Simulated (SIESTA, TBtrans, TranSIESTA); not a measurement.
## Green-function transport: W chain with one Zn atom in line (relaxed at zero bias, lead layers held)

Which level of theory is enough for the transmission of W chain with one Zn atom in line (relaxed at zero bias, lead layers held)? The current runs along the third cell vector; the first and last atoms are layers of the leads.

Calculated with SIESTA 5.4.2, TranSIESTA 5.4.2 and TBtrans 5.4.2; PBE, numerical atomic orbitals (DZP), PseudoDojo norm-conserving files converted to PSML; other levels are named step by step, in the first sound run; inputs show where later runs differ.

## (1) Starting point

The cell holds 13 atoms: 12 W and 1 Zn. Its edges and angles: a = 9.000 Å, b = 9.000 Å, c = 29.472 Å, α = 90.0°, β = 90.0°, γ = 90.0°. Regions: left electrode layer, 4 atoms (4 W); scattering region, 5 atoms (4 W and 1 Zn); right electrode layer, 4 atoms (4 W). Vacuum lies along a and b. The structure's axis is c.

## (2) Relaxation with the leads held

Contact distances set the coupling to the leads, so they are relaxed before any transport step; the lead layers are held so that they stay copies of the electrode cell.

File RELAX.fdf:

```
SystemLabel RELAX
NumberOfAtoms 13
NumberOfSpecies 2
%block ChemicalSpeciesLabel
  1 74 W
  2 30 Zn
%endblock ChemicalSpeciesLabel
LatticeConstant 1.0 Ang
%block LatticeVectors
  9.000000 0.000000 0.000000
  0.000000 9.000000 0.000000
  0.000000 0.000000 29.472200
%endblock LatticeVectors
AtomicCoordinatesFormat Ang
%block AtomicCoordinatesAndAtomicSpecies
  4.500000 4.500000 1.125000 1
  4.500000 4.500000 3.375000 1
  4.500000 4.500000 5.625000 1
  4.500000 4.500000 7.875000 1
  4.500000 4.500000 10.125000 1
  4.500000 4.500000 12.375000 1
  4.500000 4.500000 14.736100 2
  4.500000 4.500000 17.097200 1
  4.500000 4.500000 19.347200 1
  4.500000 4.500000 21.597200 1
  4.500000 4.500000 23.847200 1
  4.500000 4.500000 26.097200 1
  4.500000 4.500000 28.347200 1
%endblock AtomicCoordinatesAndAtomicSpecies
XC.Functional GGA
XC.Authors PBE
PAO.BasisSize DZP
PAO.EnergyShift 0.01 Ry
PAO.SplitNorm 0.15
Mesh.Cutoff 300 Ry
ElectronicTemperature 800 K
Spin non-polarized
MaxSCFIterations 100
SCF.MustConverge false
SCF.DM.Tolerance 0.0002
SCF.H.Tolerance 0.002 eV
SCF.Mixer.Method Pulay
SCF.Mixer.Weight 0.1
SCF.Mixer.History 10
WriteMullikenPop 1
%block kgrid.MonkhorstPack
  1 0 0 0.0
  0 1 0 0.0
  0 0 4 0.0
%endblock kgrid.MonkhorstPack
MD.TypeOfRun Broyden
MD.Steps 40
MD.MaxForceTol 0.05 eV/Ang
MD.MaxDispl 0.15 Ang
Geometry.Must.Converge false
WriteForces true
WriteMDXmol true
%block Geometry.Constraints
  atom [1 -- 4]
  atom [10 -- 13]
%endblock Geometry.Constraints
```

The run is started by

```bash
OMP_NUM_THREADS=1 mpirun -n 4 siesta RELAX.fdf > relax.out
```

Log:

```text
[set-up: chosen lines alone; mixer, timer, moment and ruler lines and repeats of a warning are left out throughout]
                           *  WELCOME TO SIESTA  *
reinit: Reading from file RELAX.fdf
reinit: System Label: RELAX
Semicore shell(s) with  8 electrons included in the valence for W
Semicore shell(s) with  8 electrons included in the valence for Zn
%block PAO.Basis                 # Define Basis set
# WARNING: This information might be incomplete!
W                     5                    # Species label, number of l-shells
 n=5   0   1                         # n, l, Nzeta
   2.777
   1.000
 n=6   0   2                         # n, l, Nzeta
   6.681      4.937
   1.000      1.000
 n=5   1   1                         # n, l, Nzeta
   3.293
   1.000
 n=6   1   1                         # n, l, Nzeta
   6.681
   1.000
 n=5   2   2                         # n, l, Nzeta
   5.647      3.913
   1.000      1.000
Zn                    5                    # Species label, number of l-shells
 n=3   0   1                         # n, l, Nzeta
   2.063
   1.000
 n=4   0   2                         # n, l, Nzeta
   5.524      3.917
   1.000      1.000
 n=3   1   1                         # n, l, Nzeta
   2.281
   1.000
 n=4   1   1                         # n, l, Nzeta
   5.524
   1.000
 n=3   2   2                         # n, l, Nzeta
   3.525      2.132
   1.000      1.000
%endblock PAO.Basis
siesta: System type = chain
initatomlists: Number of atoms, orbitals, and projectors:     13   247   402
redata: Spin configuration                          = none
redata: Mesh Cutoff                                 =   300.0000 Ry
redata: Max. number of SCF Iter                     =      100
Total number of electrons:   188.000000
siesta: k-grid: Number of k-points = 3
  [ 1 -- 4 ]
  [ 10 -- 13 ]
                        Begin Broyden opt. move =      0
Attempting to read DM from file... Failed...
InitMesh: MESH = 96 x 96 x 320 = 2949120
InitMesh: Mesh cutoff (required, used) =   300.000   314.456 Ry
[...]
iscf     Eharris(eV)        E_KS(eV)     FreeEng(eV)     dDmax    Ef(eV) dHmax(eV)
   scf:    1   -27629.632206   -29462.685936   -29463.087078  1.952392 -1.817199239.163171
   scf:    2   -20088.173433   -27461.637171   -27461.829285  2.302987 -2.098017178.885671
   scf:    3   -27149.234116   -29873.586618   -29873.985363  2.765572 -2.293115 72.243003
   scf:    4   -29993.490255   -30294.944107   -30295.444417  1.567049 -2.447455 30.828500
   scf:    5   -30331.470431   -30341.542430   -30342.010014  0.619288 -2.605236 23.368677
   scf:    6   -30327.090138   -30353.715530   -30354.133900  0.352861 -2.828018 13.125684
   scf:    7   -30356.233275   -30360.164631   -30360.600178  0.312482 -2.919179  6.963054
   scf:    8   -30337.174840   -30354.804016   -30355.201848  0.249358 -3.209599 11.333179
   scf:    9   -30266.760068   -30338.653036   -30339.054751  0.743657 -3.495048 19.620711
   scf:   10   -30272.233688   -30308.462276   -30308.850902  0.231943 -3.549503 29.625601
   scf:   11   -30374.063921   -30361.241052   -30361.657805  0.637467 -3.466972  3.827728
   scf:   12   -30325.072464   -30347.503268   -30347.909880  0.281497 -3.445006 15.286930
[... 97 or more further cycles, with the geometry moves between them ...]
   scf:    2   -30092.880597   -30273.718965   -30274.091551  0.459950 -3.215716 32.544227
   scf:    3   -30364.870090   -30363.263690   -30363.595207  0.440652 -3.327158  0.330062
   scf:    4   -30363.272258   -30363.271502   -30363.604354  0.008134 -3.327705  0.063263
   scf:    5   -30363.270904   -30363.271307   -30363.604616  0.001764 -3.327753  0.048145
   scf:    6   -30363.271221   -30363.271305   -30363.604686  0.000709 -3.327736  0.037791
   scf:    7   -30363.270835   -30363.271124   -30363.604761  0.001032 -3.327599  0.009704
   scf:    8   -30363.270747   -30363.270945   -30363.604738  0.000456 -3.327188  0.018055
   scf:    9   -30363.271245   -30363.271110   -30363.604772  0.000530 -3.326837  0.002686
   scf:   10   -30363.271177   -30363.271145   -30363.604772  0.000147 -3.326774  0.003569
   scf:   11   -30363.271123   -30363.271134   -30363.604772  0.000048 -3.326749  0.002587
   scf:   12   -30363.270945   -30363.271042   -30363.604771  0.000253 -3.326725  0.004447
   scf:   13   -30363.271149   -30363.271097   -30363.604773  0.000163 -3.326724  0.000376
SCF Convergence by DM+H criterion
max |DM_out - DM_in|         :     0.0001633849
max |H_out - H_in|      (eV) :     0.0003763632
SCF cycle converged after 13 iterations
[...]
siesta: E_KS(eV) =           -30363.2711
[...]
Max    0.022401    constrained
[...]
outcoor: Relaxed atomic coordinates (Ang):
[...]
siesta: Final energy (eV):
siesta:  Band Struct. =   -6080.667476
siesta:       Kinetic =    9269.732264
siesta:       Hartree =   22190.867662
siesta:         Edftu =       0.000000
siesta:       Eso     =       0.000000
siesta:    Ext. field =       0.000000
siesta:         Exch. =   -5621.904898
siesta:         Corr. =    -377.824879
siesta:     Bulk bias =       0.000000
siesta:   Exch.-corr. =   -5999.729777
siesta:  Ion-electron =  -55351.080530
siesta:       Ion-ion =    -473.060716
siesta:       Ekinion =       0.000000
siesta: D3 dispersion =       0.000000
siesta:         Total =  -30363.271097
siesta:         Fermi =      -3.326724
siesta: Atomic forces (eV/Ang):
siesta:      1   -0.000000    0.000000   -1.141269
siesta:      2    0.000000   -0.000000    0.400640
siesta:      3    0.000000    0.000000    1.263348
siesta:      4   -0.000000   -0.000000   -1.896965
siesta:      5    0.000000    0.000000    0.021999
siesta:      6   -0.000000   -0.000000   -0.022401
siesta:      7   -0.000000   -0.000000    0.000194
siesta:      8   -0.000000    0.000000    0.022245
siesta:      9    0.000000    0.000000   -0.021872
siesta:     10    0.000000   -0.000000    1.896967
siesta:     11    0.000000   -0.000000   -1.263387
siesta:     12   -0.000000    0.000000   -0.400566
siesta:     13    0.000000   -0.000000    1.141231
siesta: ----------------------------------------
siesta:    Tot   -0.000000   -0.000000    0.000164
[...]
WARNING: BASIS_ENTHALPY and BASIS_HARRIS_ENTHALPY files are deprecated. They will be removed in future releases.
[...]
Mulliken Atomic Populations:
Atom #   charge [q] valence [e]  Species
     1     0.000304   13.999696  W
     2    -0.009780   14.009780  W
     3    -0.014461   14.014461  W
     4     0.022507   13.977493  W
     5    -0.090031   14.090031  W
     6    -0.115241   14.115241  W
     7     0.413386   19.586614  Zn
     8    -0.115216   14.115216  W
     9    -0.090039   14.090039  W
    10     0.022497   13.977503  W
    11    -0.014461   14.014461  W
    12    -0.009776   14.009776  W
    13     0.000309   13.999691  W
--------------------
 Total    -0.000000
[...]
Job completed
Job completed
```

Wall time 89 s (4 MPI ranks of Arm Neoverse V2, shared host); peak memory 1.1 GiB.

Relaxation path:

```tsv
step	energy less that of the first step (eV)
1	0.0000
2	-0.9069
3	-0.9118
4	-0.9176
5	-0.9229
```

The atoms that moved most (Å):

```tsv
atom	dx	dy	dz	length
W9	0.000	0.000	-0.113	0.113
W5	0.000	0.000	0.113	0.113
W6	0.000	0.000	-0.060	0.060
W8	0.000	0.000	0.060	0.060
```

The relaxed structure:

```xyz
13
Lattice="9.0000 0.0000 0.0000 0.0000 9.0000 0.0000 0.0000 0.0000 29.4722" Properties=species:S:1:pos:R:3
W     4.5000    4.5000    1.1250
W     4.5000    4.5000    3.3750
W     4.5000    4.5000    5.6250
W     4.5000    4.5000    7.8750
W     4.5000    4.5000   10.2378
W     4.5000    4.5000   12.3146
Zn    4.5000    4.5000   14.7361
W     4.5000    4.5000   17.1576
W     4.5000    4.5000   19.2344
W     4.5000    4.5000   21.5972
W     4.5000    4.5000   23.8472
W     4.5000    4.5000   26.0972
W     4.5000    4.5000   28.3472
```

Numbers from this step:

* free energy: -30363.6048 eV
* Fermi energy: -3.327 eV
* orbitals: 247
* largest force component on a free atom: 0.02240 eV/Å
* geometry steps: 6

The path lists 5 of the run's 6 geometries; the energy of the last one is missing from the table. From the first geometry to the last the energy changes by -0.924 eV.

## (3) The electrode

This step: PBE, numerical atomic orbitals (DZP), PseudoDojo norm-conserving files converted to PSML; periodic bulk run (SIESTA 5.4.2).

System of this step: principal layer of the lead. The cell holds 4 atoms: 4 W. Its edges and angles: a = 9.000 Å, b = 9.000 Å, c = 9.000 Å, α = 90.0°, β = 90.0°, γ = 90.0°. Vacuum lies along a and b. The structure's axis is c.

First the electrode alone: a periodic run of one principal layer, saved for the self-energies. Its Fermi level is the reference for all that follows.

File ELEC.fdf:

```
SystemLabel ELEC
NumberOfAtoms 4
NumberOfSpecies 2
%block ChemicalSpeciesLabel
  1 74 W
  2 30 Zn
%endblock ChemicalSpeciesLabel
LatticeConstant 1.0 Ang
%block LatticeVectors
  9.000000 0.000000 0.000000
  0.000000 9.000000 0.000000
  0.000000 0.000000 9.000000
%endblock LatticeVectors
AtomicCoordinatesFormat Ang
%block AtomicCoordinatesAndAtomicSpecies
  4.500000 4.500000 1.125000 1
  4.500000 4.500000 3.375000 1
  4.500000 4.500000 5.625000 1
  4.500000 4.500000 7.875000 1
%endblock AtomicCoordinatesAndAtomicSpecies
XC.Functional GGA
XC.Authors PBE
PAO.BasisSize DZP
PAO.EnergyShift 0.01 Ry
PAO.SplitNorm 0.15
Mesh.Cutoff 300 Ry
ElectronicTemperature 300 K
Spin non-polarized
MaxSCFIterations 200
SCF.MustConverge true
SCF.DM.Tolerance 0.0001
SCF.H.Tolerance 0.001 eV
SCF.Mixer.Method Pulay
SCF.Mixer.Weight 0.1
SCF.Mixer.History 10
WriteMullikenPop 1
%block kgrid.MonkhorstPack
  1 0 0 0.0
  0 1 0 0.0
  0 0 34 0.0
%endblock kgrid.MonkhorstPack
Diag.ParallelOverK true
TS.HS.Save true
TS.DE.Save true
```

The run is started by

```bash
OMP_NUM_THREADS=1 mpirun -n 4 siesta ELEC.fdf > dzp.lead.out
```

Log:

```text
[set-up: chosen lines alone; mixer, timer, moment and ruler lines and repeats of a warning are left out throughout]
                           *  WELCOME TO SIESTA  *
reinit: Reading from file ELEC.fdf
reinit: System Label: ELEC
Semicore shell(s) with  8 electrons included in the valence for W
Semicore shell(s) with  8 electrons included in the valence for Zn
%block PAO.Basis                 # Define Basis set
# WARNING: This information might be incomplete!
W                     5                    # Species label, number of l-shells
 n=5   0   1                         # n, l, Nzeta
   2.777
   1.000
 n=6   0   2                         # n, l, Nzeta
   6.681      4.937
   1.000      1.000
 n=5   1   1                         # n, l, Nzeta
   3.293
   1.000
 n=6   1   1                         # n, l, Nzeta
   6.681
   1.000
 n=5   2   2                         # n, l, Nzeta
   5.647      3.913
   1.000      1.000
Zn                    5                    # Species label, number of l-shells
 n=3   0   1                         # n, l, Nzeta
   2.063
   1.000
 n=4   0   2                         # n, l, Nzeta
   5.524      3.917
   1.000      1.000
 n=3   1   1                         # n, l, Nzeta
   2.281
   1.000
 n=4   1   1                         # n, l, Nzeta
   5.524
   1.000
 n=3   2   2                         # n, l, Nzeta
   3.525      2.132
   1.000      1.000
%endblock PAO.Basis
siesta: System type = chain
initatomlists: Number of atoms, orbitals, and projectors:      4    76   128
redata: Spin configuration                          = none
redata: Mesh Cutoff                                 =   300.0000 Ry
redata: Max. number of SCF Iter                     =      200
Total number of electrons:    56.000000
siesta: k-grid: Number of k-points = 18
Attempting to read DM from file... Failed...
InitMesh: MESH = 96 x 96 x 96 = 884736
InitMesh: Mesh cutoff (required, used) =   300.000   314.456 Ry
[...]
iscf     Eharris(eV)        E_KS(eV)     FreeEng(eV)     dDmax    Ef(eV) dHmax(eV)
   scf:    1    -8209.927075    -8224.847320    -8224.864049  0.814518 -2.244146  6.048104
   scf:    2    -8226.140673    -8225.514657    -8225.531891  0.080755 -2.517754  4.802406
   scf:    3    -8227.275330    -8226.636545    -8226.653366  0.253011 -3.515789  0.431729
   scf:    4    -8226.671569    -8226.661674    -8226.678387  0.027810 -3.662897  0.413907
   scf:    5    -8226.636356    -8226.661963    -8226.678682  0.052211 -3.450536  0.444310
   scf:    6    -8226.672142    -8226.667469    -8226.684285  0.013426 -3.502678  0.280355
   scf:    7    -8226.674538    -8226.672916    -8226.690511  0.013982 -3.547766  0.023780
   scf:    8    -8226.672925    -8226.672923    -8226.690543  0.000497 -3.548261  0.018653
   scf:    9    -8226.672975    -8226.672959    -8226.690570  0.001235 -3.544349  0.002515
   scf:   10    -8226.672960    -8226.672959    -8226.690570  0.000014 -3.544328  0.002355
mix: Pulay -- inversion failed, > SVD [rank/size] 5 / 9
   scf:   11    -8226.672956    -8226.672957    -8226.690570  0.000048 -3.544480  0.002153
   scf:   12    -8226.672957    -8226.672957    -8226.690570  0.000026 -3.544592  0.001561
   scf:   13    -8226.672959    -8226.672958    -8226.690570  0.000024 -3.544510  0.001671
   scf:   14    -8226.672958    -8226.672958    -8226.690571  0.000081 -3.544759  0.000099
SCF Convergence by DM+H criterion
max |DM_out - DM_in|         :     0.0000808318
max |H_out - H_in|      (eV) :     0.0000985847
SCF cycle converged after 14 iterations
[...]
siesta: E_KS(eV) =            -8226.6730
[...]
Max    0.000000    constrained
[...]
siesta: Final energy (eV):
siesta:  Band Struct. =   -1744.201406
siesta:       Kinetic =    2246.857479
siesta:       Hartree =    5839.854062
siesta:         Edftu =       0.000000
siesta:       Eso     =       0.000000
siesta:    Ext. field =       0.000000
siesta:         Exch. =   -1679.893604
siesta:         Corr. =    -115.531910
siesta:     Bulk bias =       0.000000
siesta:   Exch.-corr. =   -1795.425514
siesta:  Ion-electron =  -14440.956072
siesta:       Ion-ion =     -77.002913
siesta:       Ekinion =       0.000000
siesta: D3 dispersion =       0.000000
siesta:         Total =   -8226.672958
siesta:         Fermi =      -3.544759
[...]
WARNING: BASIS_ENTHALPY and BASIS_HARRIS_ENTHALPY files are deprecated. They will be removed in future releases.
[...]
Mulliken Atomic Populations:
Atom #   charge [q] valence [e]  Species
     1    -0.000000   14.000000  W
     2    -0.000000   14.000000  W
     3     0.000000   14.000000  W
     4     0.000000   14.000000  W
--------------------
 Total    -0.000000
[...]
Job completed
Job completed
```

Run time: 4.7 s. Hardware: 4 MPI ranks; peak memory 0.77 GiB.

This step gave:

```yaml
free_energy: -8226.6906 eV
fermi_energy: -3.545 eV
orbitals: 76
largest_coupling_past_the_next_principal_layer: 0 eV
```

SIESTA lists orbital radii in bohr. The longest on the lead's atoms, 6.68 bohr, is 3.54 Å, so two such orbitals overlap up to 7.07 Å; the nearest atoms of layers two apart are 11.25 Å apart. The projectors of the pseudopotentials let the Hamiltonian reach a little farther than the overlap.

A principal layer may touch only the next one. The stored Hamiltonian has no element past the next layer.

(Part 1 of 4 ends here.)

[Logs are printed without paths, hosts, clocks, repeated set-up lines and the standing remarks that a program may print on its own settings, such as how far it seeks lower states.]

[Hosts, paths, dates, database ids (printed as entryN), source tags and the programs' standing remarks are cut or masked in the printed files.]

[The hand estimate by Mott's formula is printed only where it lies within 25 % of the full integral.]
